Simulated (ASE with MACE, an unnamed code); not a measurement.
# Which site? Ti in place of W in Σ17 (530)[001] symmetric tilt boundary in Ta with 14 % W, 2 of 10 solute atoms at the boundaries (72 atoms), part 3 of 3

Aim: make Ti in place of W at several sites of Σ17 (530)[001] symmetric tilt boundary in Ta with 14 % W, 2 of 10 solute atoms at the boundaries (72 atoms), relax each, and compare their energies.

unnamed code; Kohn-Sham DFT, PBE, PAW (set soft_2), plane waves.

The cell: 62 Ta and 10 W. Spin–orbit coupling is left out.

So far. Step 6 (Ti on a site of W, site W27): The relaxation converged after 4 steps, 0.0732 eV below its start, with a largest force component of 0.025 eV/Å.

## (7) Ti on a site of W, site W13

The site has 8 bonded neighbours (Ta8) at 2.85 Å on average, in the lower grain. 

Input and log are left out; they have the form of those shown for this kind of step.

Wall time 36 s (1 × NVIDIA H100 80GB HBM3 with 6 threads of AMD EPYC 7R13 (Zen 3), shared host); peak memory 1.6 GiB.

That memory is the host's; the program planned 19.6 GiB on the GPU.

The relaxation converged after 13 steps, 0.207 eV below its start, with a largest force component of 0.034 eV/Å.

The surroundings of the Ti atom, after relaxation, nearest first, numbered as they follow in the input and with coordinates relative to it.

```tsv
atom	x	y	z	distance (Å)	bonds
Ti13	0.00	0.00	0.00	0.00	14
Ta48	1.35	2.17	-0.99	2.74	13
Ta50	1.66	-2.29	0.17	2.83	13
Ta14	-1.69	-2.31	0.16	2.86	13
Ta17	-1.27	0.16	2.62	2.92	14
Ta45	1.49	-0.57	-2.46	2.93	14
Ta52	-0.55	2.64	1.29	2.99	12
Ta12	-1.92	2.16	-0.95	3.04	13
Ta9	-1.79	-0.57	-2.46	3.10	14
W49	3.25	-0.07	-0.15	3.25	14
Ta18	0.34	-2.19	2.44	3.29	13
Ta53	2.06	0.12	2.59	3.31	14
W49	-3.35	-0.07	-0.15	3.36	14
Ta10	-0.18	-2.91	-2.01	3.54	14
W44	-0.19	1.65	-3.18	3.59	14
```

The column of bonds counts only the pairs Ta-Ta within 3.72 Å, Ta-W within 3.72 Å, Ta-Ti within 3.72 Å, W-W within 3.72 Å, W-Ti within 3.72 Å; other neighbours, such as metal atoms beside each other in a compound, aren't counted, and periodic images can show an atom twice.

The largest move is 0.51 Å, by Ta17.

## (8) Ti on a site of W, site W24

The site has 8 bonded neighbours (Ta7W) at 2.83 Å on average, in the upper grain. 

Input and log are left out; they have the form of those shown for this kind of step.

It took 14 s on 1 × NVIDIA H100 80GB HBM3 with 6 threads of AMD EPYC 7R13 (Zen 3), shared host; peak memory 1.6 GiB.

That memory is the host's; the program planned 19.6 GiB on the GPU.

The relaxation converged after 5 steps, 0.106 eV below its start, with a largest force component of 0.039 eV/Å.

## (9) Ti on a site of W, site W44

The site has 8 bonded neighbours (Ta8) at 2.86 Å on average, in the lower grain. 

Input and log are left out; they have the form of those shown for this kind of step.

Wall time 11 s (1 × NVIDIA H100 80GB HBM3 with 6 threads of AMD EPYC 7R13 (Zen 3), shared host); peak memory 1.6 GiB.

That memory is the host's; the program planned 19.6 GiB on the GPU.

The relaxation converged after 4 steps, 0.0959 eV below its start, with a largest force component of 0.042 eV/Å.

## (10) Ti on a site of W, site W38

The site has 8 bonded neighbours (Ta8) at 2.90 Å on average, in the lower grain. 

Input and log are left out; they have the form of those shown for this kind of step.

Wall time 14 s (1 × NVIDIA H100 80GB HBM3 with 6 threads of AMD EPYC 7R13 (Zen 3), shared host); peak memory 1.6 GiB.

That memory is the host's; the program planned 19.6 GiB on the GPU.

The relaxation converged after 5 steps, 0.115 eV below its start, with a largest force component of 0.031 eV/Å.

The surroundings of the Ti atom, after relaxation, nearest first, numbered as they follow in the input and with coordinates relative to it.

```tsv
atom	x	y	z	distance (Å)
Ti38	0.00	0.00	0.00	0.00
Ta39	-1.32	-2.27	0.86	2.77
Ta1	1.56	2.39	-0.16	2.86
Ta42	-1.52	0.48	2.43	2.91
Ta37	-1.73	2.33	-0.14	2.91
Ta58	1.27	-0.05	-2.67	2.95
Ta55	0.62	-2.59	-1.37	2.99
Ta6	1.78	0.47	2.43	3.05
Ta3	1.96	-2.30	0.89	3.15
Ta2	3.28	0.00	0.02	3.28
Ta22	-2.03	-0.04	-2.62	3.31
Ta2	-3.33	0.00	0.02	3.33
Ta57	-0.41	2.33	-2.42	3.38
Ta41	0.15	2.79	2.05	3.47
```

The largest move is 0.12 Å, by Ti38.

## (11) Ti on a site of W, site W29

The site has 8 bonded neighbours (Ta8) at 2.86 Å on average, in the upper grain. 

The input, input.yaml:

```yaml
crystal:
  lattice:
    - [6.60282, 0.0, 0.0]
    - [-1.6507, 9.62518, 0.0]
    - [0.0, 0.0, 21.00894]
  atoms:
    [... atom lines 1 to 25 left out ...]
    - { symbol: Ta, position: [0.2894, 0.6022, 0.77244] }
    - { symbol: W, position: [0.46841, 0.37239, 0.7371] }
    - { symbol: Ta, position: [0.6528, 0.13148, 0.715] }
    - { symbol: Ti, position: [0.34707, 0.89715, 0.68472] }
    - { symbol: Ta, position: [0.53773, 0.66284, 0.66111] }
    - { symbol: Ta, position: [0.73975, 0.42858, 0.63154] }
    - { symbol: Ta, position: [0.42846, 0.19179, 0.60925] }
    [... atom lines 33 to 72 left out ...]
kpoints:
  mp_grid: { grid: [2, 2, 1] }
hamiltonian:
  xc: pbe
scf:
  occupations: { method: fermi_dirac, width: 0.1 }
output:
  forces: true
  eigenvalues: true
relax:
  f_tol: 0.05
  max_steps: 90
```

The run is started by

```
$ dft run input.yaml --threads 6 --pin off --max-ram 102400MiB --backend cuda --events-out ev --progress --plain --runs-dir out
```

Numbers of over 12 decimals in the logs are rounded to 6 here.

Output:

```text
[...]
GPU FFT provider: cuFFT
GPU libraries: cuBLAS 13.8.2, cuFFT 12.4.0, cuSOLVER 12.3.4
Crystal: 72 atoms, lattice volume = 1335.188 Å³
Basis set: ecut = 420 eV, 26013 PW (Γ), exchange–correlation on 90×144×288 points (8 copies of the dense FFT grid, shifted against one another)
Bands: 567, of which v1, the nominal top of the filled ones, is band 472 counted from 1 (471 counted from 0)
Symmetry: 1 space group operations
[...]
k-points: 4
[...]
GPU buffer pool allocated for 466560 grid points (all kernels)
[...]
SCF iter   1: F=—  HF=-711754.021905 eV  |F-HF|=—  |Δ(HF+E_count)|=         —  Δρ=6.72e-3  dr2=5.19e0  ethr=1.77e-3  ⟨swp⟩=7.8  Hψ=9916  notcnv=0  defer=5
[...]
SCF iter   5: F=—  HF=-711753.795697 eV  |F-HF|=—  |Δ(HF+E_count)|=   1.43e-4  Δρ=3.46e-5  dr2=3.35e-5  ethr=9.25e-8  ⟨swp⟩=2.0  Hψ=3042  notcnv=0  defer=7
SCF iter   6: F=-711753.795691 eV  HF=-711753.795692 eV  |F-HF|=1.06e-6  |Δ(HF+E_count)|=   4.62e-6  Δρ=8.76e-6  dr2=1.85e-6  ethr=3.54e-9  ⟨swp⟩=10.8  Hψ=7649  notcnv=0
SCF 1 converged in 6 iterations: F = -711753.795691 eV  dr2 = 1.85e-6
[...]
relax step   1: F+E_penalty+E_count = -711753.79569107 eV  Δ(F+E_penalty+E_count) = +0.000e0 eV  max|allowed force component| = 4.059e-1 eV/Å  Δτ_max = 0.0000 Å  (6 SCF iters, dr2 threshold 6.25e-5 eV, accepted)
[...]
relax step   2: F+E_penalty+E_count = -711753.45384276 eV  Δ(F+E_penalty+E_count) = +3.418e-1 eV  max|allowed force component| = 1.013e0 eV/Å  Δτ_max = 0.1999 Å  (7 SCF iters, dr2 threshold 1.03e-5 eV, rejected (line search))
[...]
relax step   3: F+E_penalty+E_count = -711753.87692334 eV  Δ(F+E_penalty+E_count) = -8.123e-2 eV  max|allowed force component| = 6.730e-2 eV/Å  Δτ_max = 0.0892 Å  (7 SCF iters, accepted)
[...]
relax step   4: F+E_penalty+E_count = -711753.87965808 eV  Δ(F+E_penalty+E_count) = -2.735e-3 eV  max|allowed force component| = 4.170e-2 eV/Å  Δτ_max = 0.0130 Å  (6 SCF iters, accepted)
SCF converged after 6 iterations
Free energy (F): -711753.879658 eV
[...]
Internal energy: -711751.466503 eV  (E = F + TS)
E sigma→0 (E₀):  -711752.673081 eV
Entropy (-TS):   -2.413155 eV (-33.516 meV/atom)
Fermi energy:    18.117908 eV
[...]
Σ components = -711753.879658   (vs F -711753.879658, Δ=0.00e0)
--- Forces (eV/Å), atoms counted from 1 ---
  atom   1  Ta     0.00834241    -0.00212831     0.00330323
  atom   2  Ta    -0.00118041    -0.00289390    -0.00148488
  atom   3  Ta     0.00215481    -0.00387371     0.00573095
  atom   4  Ta     0.00668672     0.00123859    -0.00270392
[...]
atom  72  Ta     0.01557986    -0.00538404     0.00126541
  max |Σ_I F_I| component: 2.64e-5 eV/Å
--- Band table (eV) ---
[...]
--- Relaxed structure (4 steps of the walk, 3 accepted, 0 SCFs on fresh bases) ---
  F+E_penalty+E_count = -711753.87965808 eV   max|allowed force component| = 4.170e-2 eV/Å
  atoms:
    - { symbol: Ta, position: [0.149548, 0.792171, 0.00413357] }
    - { symbol: Ta, position: [0.357025, 0.549988, 0.014422] }
    - { symbol: Ta, position: [0.091567, 0.314722, 0.053783] }
    - { symbol: Ta, position: [0.290160, 0.076804, 0.069597] }
[...]
- { symbol: Ta, position: [0.228590, 0.235989, 0.505140] }
```

The job ended after 12 s (1 × NVIDIA H100 80GB HBM3 with 6 threads of AMD EPYC 7R13 (Zen 3), shared host; peak memory 1.6 GiB; 29 s of CPU time).

That memory is the host's; the program planned 19.6 GiB on the GPU.

The relaxation converged after 4 steps, 0.0840 eV below its start, with a largest force component of 0.042 eV/Å.

A closer look about the Ti atom, after relaxation: 15 atoms, nearest first, numbered in the order of the input, with positions taken from that point.

```tsv
atom	x	y	z	distance (Å)	bonds
Ti29	0.00	0.00	0.00	0.00	14
Ta66	-1.60	-2.31	-0.43	2.84	14
Ta61	-1.59	-0.49	2.32	2.85	14
Ta30	1.67	-2.30	-0.45	2.87	14
Ta64	-1.63	2.25	0.72	2.87	14
Ta28	1.65	2.26	0.71	2.89	14
Ta33	1.56	0.56	-2.40	2.92	14
Ta25	1.72	-0.47	2.32	2.93	14
Ta69	-1.76	0.56	-2.40	3.02	14
Ta34	-0.08	-1.74	-2.66	3.18	13
Ta32	0.05	2.80	-1.51	3.18	13
Ta65	3.30	0.00	0.02	3.30	14
Ta65	-3.30	0.00	0.02	3.30	14
Ta26	0.11	-2.83	1.88	3.40	14
W24	-0.06	1.71	2.95	3.42	14
```

The column of bonds counts only the pairs Ta-Ta within 3.84 Å, Ta-W within 3.84 Å, Ta-Ti within 3.84 Å, W-W within 3.84 Å, W-Ti within 3.84 Å; other neighbours, such as metal atoms beside each other in a compound, aren't counted, and periodic images can show an atom twice.

The largest move is 0.09 Å, by Ta33.

## (12) Ti on a site of W, site W67

The site has 8 bonded neighbours (Ta7W) at 2.86 Å on average, in the upper grain. 

Input and log are left out; they have the form of those shown for this kind of step.

Wall time 11 s (1 × NVIDIA H100 80GB HBM3 with 6 threads of AMD EPYC 7R13 (Zen 3), shared host); peak memory 1.6 GiB.

That memory is the host's; the program planned 19.6 GiB on the GPU.

The relaxation converged after 4 steps, 0.0830 eV below its start, with a largest force component of 0.038 eV/Å.

## (13) The sites compared

All these cells hold the same atoms, so their energies can be compared with no chemical potential.

```tsv
site	neighbours	mean distance (Å)	atoms within 6 Å	region	distance to the other part (Å; 6 means 6 or more)	energy over the best site (eV)	before relaxation (eV)	gain on relaxing (eV)
W56	Ta4W2	2.84	52	upper grain	2.9	0.00	0.00	0.06
W38	Ta8	2.90	55	lower grain	2.9	0.11	0.17	0.12
W13	Ta8	2.85	55	lower grain	4.8	0.27	0.41	0.21
W24	Ta7W	2.83	55	upper grain	4.8	0.30	0.35	0.11
W67	Ta7W	2.86	56	upper grain	5.1	0.45	0.47	0.08
W29	Ta8	2.86	57	upper grain	5.3	0.46	0.48	0.08
W44	Ta8	2.86	56	lower grain	5.3	0.47	0.50	0.10
W27	Ta7W	2.82	56	upper grain	6.0	0.51	0.52	0.07
```

## (14) Findings

The cheapest site is W56 (6 neighbours, Ta4W2, in the upper grain); the dearest, W27 (8 neighbours, Ta7W, in the upper grain), costs 0.51 eV more. Over 8 sites the energy rises with the distance to the other part (correlation +0.95). Sites with the same first shell differ by up to 0.35 eV, from their geometry, farther neighbours or both. Relaxation gains 0.061 to 0.21 eV and leaves the best site the same.

Caveats: Defects are neutral and interact with their images. Only 8 of the 10 W sites were tried; unless symmetry makes the others alike to these, a cheaper one may exist. The stress is far from hydrostatic: its diagonal is -5.4, -2.1, -1.6 GPa, compression counted positive. The host structure and its lattice constant were typed by rule, without a check against the phase diagram. The pressure of -3.0 GPa says that the cell would shrink at this level of theory.

The DFT runs together took 2.5 min of wall time.

[Logs are printed without paths, hosts, clocks, repeated set-up lines and the standing remarks that a program may print on its own settings, such as how far it seeks lower states.]

[Hosts, paths, dates, database ids (printed as entryN), source tags and the programs' standing remarks are cut or masked in the printed files.]
